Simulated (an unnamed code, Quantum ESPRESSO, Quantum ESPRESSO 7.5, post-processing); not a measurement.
## Y2COS MXene, 1 layer in a field-effect set-up

Aim: where the induced charge goes and how the bands change when Y2COS MXene, 1 layer is doped by a gate.

Calculated with Quantum ESPRESSO 7.5; plane-wave DFT, PBE, GBRV ultrasoft pseudopotentials (geometry by the unnamed code with PAW datasets; geometry under PBE).

This is a report of a sequence of runs, with most program output left out.

### Step 1. The structure

The cell holds 5 atoms: 1 S, 2 Y, 1 C and 1 O. Cell: a = 3.478 Å, b = 3.478 Å, c = 27.897 Å, α = 90.0°, β = 90.0°, γ = 120.0°. It derives from Y2COS. Vacuum lies along c.

### Step 2. Relaxation with the unnamed code

The geometry comes first, from a plane-wave PAW code, so that the later runs on this slab share one structure.

File input.yaml:

```yaml
crystal:
  lattice:
    - [3.47776, 0.0, 0.0]
    - [-1.73888, 3.0118285083, 0.0]
    - [0.0, 0.0, 27.8972203095]
  atoms:
    - { symbol: S, position: [0.3333333333, 0.6666666667, 0.3943045177] }
    - { symbol: "Y", position: [0.6666666667, 0.3333333333, 0.4621848431] }
    - { symbol: C, position: [0.0, 0.0, 0.5113736664] }
    - { symbol: "Y", position: [0.3333333333, 0.6666666667, 0.5605624897] }
    - { symbol: O, position: [0.6666666667, 0.3333333333, 0.6056954823] }
kpoints:
  mp_grid: { grid: [12, 12, 1] }
hamiltonian:
  xc: pbe
scf:
  occupations: { method: fermi_dirac, width: 0.05 }
  convergence: { dr2_threshold: 1.0e-08 }
efield:
  axis: 3
  dipole_correction: true
  ramp_position: 0.97
  ramp_width: 0.04
relax:
  f_tol: 0.01
  cell: { fix: [c, alpha, beta] }
output:
  write_potential: true
  write_density: true
  volumetric_format: npy
```

The run is started by

```sh
$ dft run input.yaml --threads 4 --pin off --max-ram 8192MiB --backend cpu --events-out ev --progress --plain --runs-dir out
```

Run time: 31 s. Hardware: 4 threads of Arm Neoverse V2, shared host; peak memory 0.64 GiB; 2 min of CPU time.

Step by step:

| step | energy less that of the first step (eV) | largest force component (eV/Å) | pressure (GPa) | volume (Å³) |
| --- | --- | --- | --- | --- |
| 1 | 0.0000 | 5.5117 | 1.54 | 292.21 |
| 2 | -1.2071 | 2.6837 | 1.03 | 295.33 |
| 3 | -1.6081 | 0.5866 | 1.21 | 307.22 |
| 4 | -1.6602 | 0.2706 | 0.11 | 316.41 |
| 5 | -1.6632 | 0.1648 | 0.08 | 317.25 |
| 6 | -1.6654 | 0.0258 | -0.02 | 318.40 |
| 7 | -1.6656 | 0.0037 | -0.02 | 318.11 |
| 8* | -1.6807 | 0.0044 | 0.05 | 318.11 |
| 9 | -1.6806 | 0.0097 | 0.01 | 319.17 |
| 10* | -1.6809 | 0.0097 | 0.01 | 319.17 |

Relaxation steps marked * repeat the geometry before them on a plane-wave basis chosen anew for their cell, so energy and pressure can jump there.

Forces are held to the 6 operations that the run works with; a distortion that breaks them can't arise in this run.

| cell as run | before | after | change |
| --- | --- | --- | --- |
| a (Å) | 3.478 | 3.635 | +4.5 % |
| b (Å) | 3.478 | 3.635 | +4.5 % |

The atoms that moved most (Å, along periodic axes as changes of fractional coordinates times the final cell, across vacuum about the mean position):

| atom | dx | dy | dz | length |
| --- | --- | --- | --- | --- |
| Y4 | 0.000 | 0.000 | 0.315 | 0.315 |
| O5 | 0.000 | 0.000 | -0.266 | 0.266 |
| S1 | 0.000 | 0.000 | 0.165 | 0.165 |
| Y2 | 0.000 | 0.000 | -0.108 | 0.108 |
| C3 | 0.000 | 0.000 | -0.105 | 0.105 |

The relaxed structure:

```cif
data_structure
_symmetry_space_group_name_H-M 'P 1'
_symmetry_Int_Tables_number 1
_cell_length_a 3.6347
_cell_length_b 3.6347
_cell_length_c 27.8972
_cell_angle_alpha 90.000
_cell_angle_beta 90.000
_cell_angle_gamma 120.000
_cell_volume 319.17
loop_
_atom_site_label
_atom_site_type_symbol
_atom_site_fract_x
_atom_site_fract_y
_atom_site_fract_z
_atom_site_occupancy
S1 S 0.33333 0.66667 0.40021 1
Y2 Y 0.66667 0.33333 0.45830 1
C3 C 0.00000 0.00000 0.50761 1
Y4 Y 0.33333 0.66667 0.57185 1
O5 O 0.66667 0.33333 0.59615 1
```

This step gave:

| Property | Result |
| --- | --- |
| free energy | -9421.4329 eV |
| energy at zero smearing | -9421.4137 eV |
| smearing term TS | 0.03851 eV |
| Fermi energy | -1.986 eV |
| symmetry operations | 6 |
| work function of the upper face | 5.126 eV |
| work function of the lower face | 6.780 eV |
| dipole along the normal | 0.1046 e·Å |

### Step 3. SCF with pw.x: neutral sheet, no gate

The neutral sheet is the reference for densities and bands.

Level of this step: plane-wave DFT, PBE, GBRV ultrasoft pseudopotentials (Quantum ESPRESSO 7.5).

File g0.in:

```
&control
  prefix = 'g0'
  outdir = './out'
  pseudo_dir = './pseudo'
  calculation = 'scf'
  tprnfor = .true.
  tefield = .true.
  dipfield = .true.
/
&system
  ibrav = 0
  nat = 5
  ntyp = 4
  ecutwfc = 40
  ecutrho = 200
  occupations = 'smearing'
  smearing = 'fd'
  degauss = 0.004
  edir = 3
  emaxpos = 0.195906
  eopreg = 0.01
  eamp = 0.0
  nbnd = 25
/
&electrons
  conv_thr = 1e-07
  mixing_beta = 0.4
  electron_maxstep = 120
  mixing_mode = 'local-TF'
/
ATOMIC_SPECIES
  S   32.0600  s_pbe_v1.4.uspp.F.UPF
  Y   88.9058  y_pbe_v1.4.uspp.F.UPF
  C   12.0110  c_pbe_v1.2.uspp.F.UPF
  O   15.9990  o_pbe_v1.2.uspp.F.UPF
CELL_PARAMETERS angstrom
  3.63468620882840 -0.00000000000000 0.00000000000000
  -1.81734310441420 3.14773059163034 -0.00000000000000
  0.00000000000000 0.00000000000000 27.89722030950000
ATOMIC_POSITIONS crystal
  S   0.333333333333 0.666666666667 0.400214353476
  Y   0.666666666667 0.333333333333 0.458298225420
  C   -0.000000000000 -0.000000000000 0.507612557578
  Y   0.333333333333 0.666666666667 0.571848538814
  O   0.666666666667 0.333333333333 0.596147323912
K_POINTS automatic
  12 12 1 0 0 0
```

The run is started by

```sh
$ OMP_NUM_THREADS=1 mpirun -n 4 pw.x -nk 4 -in g0.in > g0.out
```

This step gave:

```
free energy                          : -3453.4857 eV
energy at zero smearing              : -3453.4632 eV
Fermi energy                         : -1.594 eV
dipole along the normal              : 0.1050 e·Å
valence top, on the run's zero       : -0.6908 eV
conduction bottom, on the run's zero : -1.915 eV
```

By band count these two levels touch or overlap: there is no gap, and they are no band edges.

The run needed 25 iterations to bring the estimated error under 1e-07 Ry.

### Step 4. Valence density

The density shows how far the electrons spill into the vacuum.

File g0.rho.in:

```
&inputpp
  prefix = 'g0'
  outdir = './out'
  filplot = 'g0.rho.dat'
  plot_num = 0
/
```

The run is started by

```sh
$ OMP_NUM_THREADS=1 mpirun -n 4 pp.x -in g0.rho.in > g0.rho.out
```

This step gave:

| Quantity | Value |
| --- | --- |
| electrons by integration | 38.00 e |

Mean over planes. Table of valence density, planar mean by z:

| z (Å) | valence density, planar mean (e/Å³) |
| --- | --- |
| 8 | 8.6e-5 |
| 9 | 0.00224 |
| 10 | 0.0554 |
| 11 | 0.332 |
| 12 | 0.363 |
| 13 | 0.635 |
| 14 | 0.348 |
| 15 | 0.205 |
| 16 | 0.754 |
| 17 | 0.435 |
| 18 | 0.0153 |
| 19 | 7.5e-4 |
| 20 | 3.9e-5 |

Valence density in the ca plane at fractional y = 0.333, with atoms of Y and O within 0.2 Å of it. It is the smooth field of the valence electrons, not physical close to the nuclei.

Values in e/Å³, 5 rows by 16 columns, each cell a mean:
```
0.0 0.0 0.1 0.2 1.5 0.7 0.1 0.2 1.2 0.2 0.0 0.0 0.0 0.0 0.0 0.0
0.0 0.0 0.0 0.3 2.0 1.6 0.1 0.4 4.8 0.8 0.0 0.0 0.0 0.0 0.0 0.0
0.0 0.0 0.1 0.2 1.6 0.8 0.1 0.2 1.3 0.3 0.0 0.0 0.0 0.0 0.0 0.0
0.0 0.0 0.2 0.3 0.2 0.2 0.2 0.2 0.2 0.0 0.0 0.0 0.0 0.0 0.0 0.0
0.0 0.0 0.2 0.3 0.2 0.2 0.2 0.2 0.2 0.0 0.0 0.0 0.0 0.0 0.0 0.0
```
Columns run along c (16.0 Å, from fractional 0.30 to 0.87 of the cell), rows up along a (3.6 Å). Atoms in or near the plane, at fractional coordinates: Y at (0.46, 0.67), O at (0.60, 0.67).

### Step 5. Potential by pp.x

The neutral sheet's potential is written as the reference.

File g0.pot.in:

```
&inputpp
  prefix = 'g0'
  outdir = './out'
  filplot = 'g0.pot.dat'
  plot_num = 11
/
```

The run is started by

```sh
$ OMP_NUM_THREADS=1 mpirun -n 4 pp.x -in g0.pot.in > g0.pot.out
```

### Step 6. Band structure: neutral sheet, no gate

The density is frozen and the levels are solved along a path.

g0.bands.in is the input of step 3 with these lines changed:

```diff
@@ -1,7 +1,6 @@
 &control
-  prefix = 'g0'
+  prefix = 'g0.bands'
   outdir = './out'
   pseudo_dir = './pseudo'
-  calculation = 'scf'
-  tprnfor = .true.
+  calculation = 'bands'
   tefield = .true.
@@ -45,3 +44,7 @@
   O   0.666666666667 0.333333333333 0.596147323912
-K_POINTS automatic
-  12 12 1 0 0 0
+K_POINTS crystal_b
+4
+  0.0000000000 0.0000000000 0.0000000000 14
+  0.5000000000 0.0000000000 0.0000000000 14
+  0.3333333333 0.3333333333 0.0000000000 14
+  0.0000000000 0.0000000000 0.0000000000 1
```

The run is started by

```sh
$ cp -r out/g0.save out/g0.bands.save
$ cp out/g0.xml out/g0.bands.xml
$ OMP_NUM_THREADS=1 mpirun -n 4 pw.x -nk 4 -in g0.bands.in > g0.bands.out
```

Numbers from this step:

| Quantity | Value |
| --- | --- |
| valence top, on the run's zero | -0.6936 eV |
| conduction bottom, on the run's zero | -1.919 eV |

Band numbers count within the set of bands kept for display. Electronic bands along the path, in eV, zero at the Fermi level; # counts the bands kept:

| point | #6 | #7 | #8 | #9 | #10 | #11 | #12 | #13 |
| --- | --- | --- | --- | --- | --- | --- | --- | --- |
| Γ | -0.81 | -0.81 | -0.04 | 0.90 | 0.90 | 3.81 | 4.03 | 4.14 |
| halfway | -1.60 | -0.78 | -0.78 | 0.21 | 0.31 | 3.17 | 4.50 | 4.68 |
| M | -1.57 | -1.04 | -0.98 | -0.24 | 0.19 | 2.67 | 4.81 | 4.89 |
| halfway | -1.57 | -1.32 | -0.87 | -0.55 | -0.18 | 3.38 | 4.58 | 4.89 |
| K | -1.73 | -1.43 | -1.12 | -0.69 | -0.33 | 3.85 | 4.80 | 4.96 |
| halfway | -1.76 | -0.99 | -0.70 | -0.15 | 0.20 | 3.76 | 3.94 | 4.69 |
| Γ | -0.81 | -0.81 | -0.04 | 0.90 | 0.90 | 3.81 | 4.03 | 4.14 |

By band count these two levels touch or overlap: there is no gap, and they are no band edges.

### Step 7. SCF with pw.x: charge -0.0419 e against a gate

gate = .true. adds a charged plate at zgate that balances tot_charge; a barrier (block_1 to block_2, block_height) keeps the electrons off it, and dipfield leaves the far side free of field. Negative tot_charge adds electrons. The total energies that the log prints beside a gate are not used here.

g1.in is the input of step 3 with these lines changed:

```diff
@@ -1,3 +1,3 @@
 &control
-  prefix = 'g0'
+  prefix = 'g1'
   outdir = './out'
@@ -8,2 +8,3 @@
   dipfield = .true.
+  gate = .true.
 /
@@ -22,2 +23,8 @@
   eamp = 0.0
+  zgate = 0.207906
+  block = .true.
+  block_1 = 0.136214
+  block_2 = 0.279598
+  block_height = 2.0
+  tot_charge = -0.0419
   nbnd = 25
@@ -29,2 +36,3 @@
   mixing_mode = 'local-TF'
+  startingpot = 'file'
 /
```

The run is started by

```sh
$ cp -r out/g0.save out/g1.save
$ OMP_NUM_THREADS=1 mpirun -n 4 pw.x -nk 4 -in g1.in > g1.out
```

This step gave:

```
Fermi energy : -1.345 eV
```

The run needed 19 iterations to bring the estimated error under 1e-07 Ry.

### Step 8. Density by pp.x

File g1.rho.in:

```
&inputpp
  prefix = 'g1'
  outdir = './out'
  filplot = 'g1.rho.dat'
  plot_num = 0
/
```

The run is started by

```sh
$ OMP_NUM_THREADS=1 mpirun -n 4 pp.x -in g1.rho.in > g1.rho.out
```

Read from the output:

```
electrons by integration : 38.04 e
```

The density integrates to 38.042 electrons, as the 38.04 of the input ask.

### Step 9. Electrostatic potential

The potential should show the barrier, the kink at the plate, the step of the dipole correction and a flat far side.

File g1.pot.in:

```
&inputpp
  prefix = 'g1'
  outdir = './out'
  filplot = 'g1.pot.dat'
  plot_num = 11
/
```

The run is started by

```sh
$ OMP_NUM_THREADS=1 mpirun -n 4 pp.x -in g1.pot.in > g1.pot.out
```

Electrostatic potential energy of an electron, with the sawtooth; zero at the Fermi level. Potential energy, planar mean against z:

z (Å), potential energy, planar mean (eV) and a bar from the least value:
```
        0        5.1 ##############
        1        5.1 ##############
        2        5.1 ##############
        3        5.1 ##############
        4       24.7 #########################
        5       32.4 ##############################
        6       31.2 #############################
        7       31.8 ##############################
        8        5.3 ##############
        9        5.9 ###############
       10        5.5 ##############
       11       -6.9 #######
       12       -3.7 #########
       13      -16.3 ##
       14       -4.4 #########
       15       -0.5 ###########
       16      -19.0 
       17       -2.1 ##########
       18        4.8 ##############
       19        5.1 ##############
       20        5.1 ##############
       21        5.1 ##############
       22        5.1 ##############
       23        5.1 ##############
       24        5.1 ##############
       25        5.1 ##############
       26        5.1 ##############
       27        5.1 ##############
```

### Step 10. Induced charge

The planar mean oscillates, so the rows of the table below give means over windows of 1 Å about each position, cut where the curve ends. Its maxima inside the range that stand out by 2 % of the span (Å: e/Å³): 10.3: 0.00255, 13.7: 1.8e-4, 14.9: 1.3e-4. Its minima: 12.6: -2.9e-4, 14.2: -2.3e-4.

The planar mean by z; means over each step:

z (Å), planar mean (e/Å³) and a bar from the least value:
```
        6    0.00000 ##
        7    0.00000 ##
        8    0.00002 ##
        9    0.00045 ########
       10    0.00201 ##############################
       11    0.00108 #################
       12    0.00011 ###
       13   -0.00011 
       14    0.00000 ##
       15    0.00010 ###
       16    0.00001 ##
       17   -0.00001 #
       18    0.00000 ##
       19    0.00000 ##
       20    0.00000 ##
```

The running integral, electrons below z by z:

z (Å), running integral, electrons below z (e/Å²) and a bar from the least value:
```
        6    0.00000 
        7    0.00000 
        8   -0.00001 
        9    0.00015 #
       10    0.00139 ###########
       11    0.00330 ##########################
       12    0.00375 ##############################
       13    0.00354 ############################
       14    0.00361 #############################
       15    0.00361 #############################
       16    0.00367 #############################
       17    0.00366 #############################
       18    0.00366 #############################
       19    0.00366 #############################
       20    0.00366 #############################
       21    0.00366 #############################
       22    0.00366 #############################
       23    0.00366 #############################
       24    0.00366 #############################
       25    0.00366 #############################
       26    0.00366 #############################
       27    0.00366 #############################
```

### Step 11. Ground state: charge 0.0419 e against a gate

g2.in is the input of step 7 with these lines changed:

```diff
@@ -1,3 +1,3 @@
 &control
-  prefix = 'g1'
+  prefix = 'g2'
   outdir = './out'
@@ -28,3 +28,3 @@
   block_height = 2.0
-  tot_charge = -0.0419
+  tot_charge = 0.0419
   nbnd = 25
```

The run is started by

```sh
$ cp -r out/g1.save out/g2.save
$ OMP_NUM_THREADS=1 mpirun -n 4 pw.x -nk 4 -in g2.in > g2.out
```

This step gave:

```
Fermi energy : -1.849 eV
```

### Step 12. Valence density

File g2.rho.in:

```
&inputpp
  prefix = 'g2'
  outdir = './out'
  filplot = 'g2.rho.dat'
  plot_num = 0
/
```

The run is started by

```sh
$ OMP_NUM_THREADS=1 mpirun -n 4 pp.x -in g2.rho.in > g2.rho.out
```

Numbers from this step:

| Quantity | Value |
| --- | --- |
| electrons by integration | 37.96 e |

### Step 13. Potential by pp.x

plot_num = 11 writes the bare and Hartree potential. It leaves out exchange and correlation, which fade slowly, so it flattens close to the surface.

File g2.pot.in:

```
&inputpp
  prefix = 'g2'
  outdir = './out'
  filplot = 'g2.pot.dat'
  plot_num = 11
/
```

The run is started by

```sh
$ OMP_NUM_THREADS=1 mpirun -n 4 pp.x -in g2.pot.in > g2.pot.out
```

### Step 14. Band structure: charge 0.0419 e against a gate

g2.bands.in is the input of step 6 with these lines changed:

```diff
@@ -1,3 +1,3 @@
 &control
-  prefix = 'g0.bands'
+  prefix = 'g2.bands'
   outdir = './out'
@@ -7,2 +7,3 @@
   dipfield = .true.
+  gate = .true.
 /
@@ -21,2 +22,8 @@
   eamp = 0.0
+  zgate = 0.207906
+  block = .true.
+  block_1 = 0.136214
+  block_2 = 0.279598
+  block_height = 2.0
+  tot_charge = 0.0419
   nbnd = 25
```

The run is started by

```sh
$ cp -r out/g2.save out/g2.bands.save
$ cp out/g2.xml out/g2.bands.xml
$ OMP_NUM_THREADS=1 mpirun -n 4 pw.x -nk 4 -in g2.bands.in > g2.bands.out
```

This step gave:

| Quantity | Value |
| --- | --- |
| valence top, on the run's zero | -0.9361 eV |
| conduction bottom, on the run's zero | -2.164 eV |

Band numbers count within the set of bands kept for display. Electronic bands along the path, in eV, zero at the Fermi level; # counts the bands kept:

| point | #6 | #7 | #8 | #9 | #10 | #11 | #12 | #13 |
| --- | --- | --- | --- | --- | --- | --- | --- | --- |
| Γ | -0.79 | -0.79 | 0.00 | 0.91 | 0.91 | 3.83 | 4.02 | 4.16 |
| halfway | -1.57 | -0.77 | -0.76 | 0.24 | 0.32 | 3.19 | 4.50 | 4.68 |
| M | -1.52 | -1.03 | -0.95 | -0.22 | 0.20 | 2.69 | 4.81 | 4.89 |
| halfway | -1.55 | -1.26 | -0.85 | -0.54 | -0.17 | 3.39 | 4.59 | 4.89 |
| K | -1.70 | -1.43 | -1.05 | -0.69 | -0.32 | 3.85 | 4.81 | 4.98 |
| halfway | -1.73 | -0.97 | -0.67 | -0.14 | 0.22 | 3.77 | 3.97 | 4.68 |
| Γ | -0.79 | -0.79 | 0.00 | 0.91 | 0.91 | 3.83 | 4.02 | 4.16 |

By band count these two levels touch or overlap: there is no gap, and they are no band edges.

### Step 15. Induced charge

Planar mean against z:

| z (Å) | planar mean (e/Å³) |
| --- | --- |
| 6 | -1.5e-7 |
| 7 | -3.3e-6 |
| 8 | -3.9e-5 |
| 9 | -3.5e-4 |
| 10 | -0.00212 |
| 11 | -8.7e-4 |
| 12 | -1.3e-4 |
| 13 | 1.5e-4 |
| 14 | 6.3e-5 |
| 15 | -1.0e-4 |
| 16 | 7.0e-6 |
| 17 | -1.0e-6 |
| 18 | -4.2e-6 |
| 19 | -8.7e-7 |
| 20 | -8.5e-8 |

Table of running integral, electrons below z by z:

z (Å), running integral, electrons below z (e/Å²) and a bar from the least value:
```
        6    0.00000 ##############################
        7    0.00000 ##############################
        8   -0.00002 ##############################
        9   -0.00018 #############################
       10   -0.00135 ###################
       11   -0.00332 ####
       12   -0.00378 
       13   -0.00358 ##
       14   -0.00362 #
       15   -0.00362 #
       16   -0.00366 #
       17   -0.00366 #
       18   -0.00366 #
       19   -0.00366 #
       20   -0.00366 #
       21   -0.00366 #
       22   -0.00366 #
       23   -0.00366 #
       24   -0.00366 #
       25   -0.00366 #
       26   -0.00366 #
       27   -0.00366 #
```

### Step 16. Self-consistent run: charge -0.1047 e against a gate

g3.in is the input of step 11 with these lines changed:

```diff
@@ -1,3 +1,3 @@
 &control
-  prefix = 'g2'
+  prefix = 'g3'
   outdir = './out'
@@ -28,3 +28,3 @@
   block_height = 2.0
-  tot_charge = 0.0419
+  tot_charge = -0.1047
   nbnd = 25
```

The run is started by

```sh
$ cp -r out/g2.save out/g3.save
$ OMP_NUM_THREADS=1 mpirun -n 4 pw.x -nk 4 -in g3.in > g3.out
```

Numbers from this step:

```
Fermi energy : -0.9858 eV
```

### Step 17. Density by pp.x

File g3.rho.in:

```
&inputpp
  prefix = 'g3'
  outdir = './out'
  filplot = 'g3.rho.dat'
  plot_num = 0
/
```

The run is started by

```sh
$ OMP_NUM_THREADS=1 mpirun -n 4 pp.x -in g3.rho.in > g3.rho.out
```

Numbers from this step:

| Property | Result |
| --- | --- |
| electrons by integration | 38.10 e |

[end of part 1 of 2]

[Logs are printed without paths, hosts, clocks, repeated set-up lines and the standing remarks that a program may print on its own settings, such as how far it seeks lower states.]

[Hosts, paths, dates, database ids (printed as entryN), source tags and the programs' standing remarks are cut or masked in the printed files.]

[Maps of the electrostatic potential energy from the unnamed code leave out the sawtooth potential of an applied field or a dipole correction, so their vacuum need not be flat; planar profiles and work functions include it.]
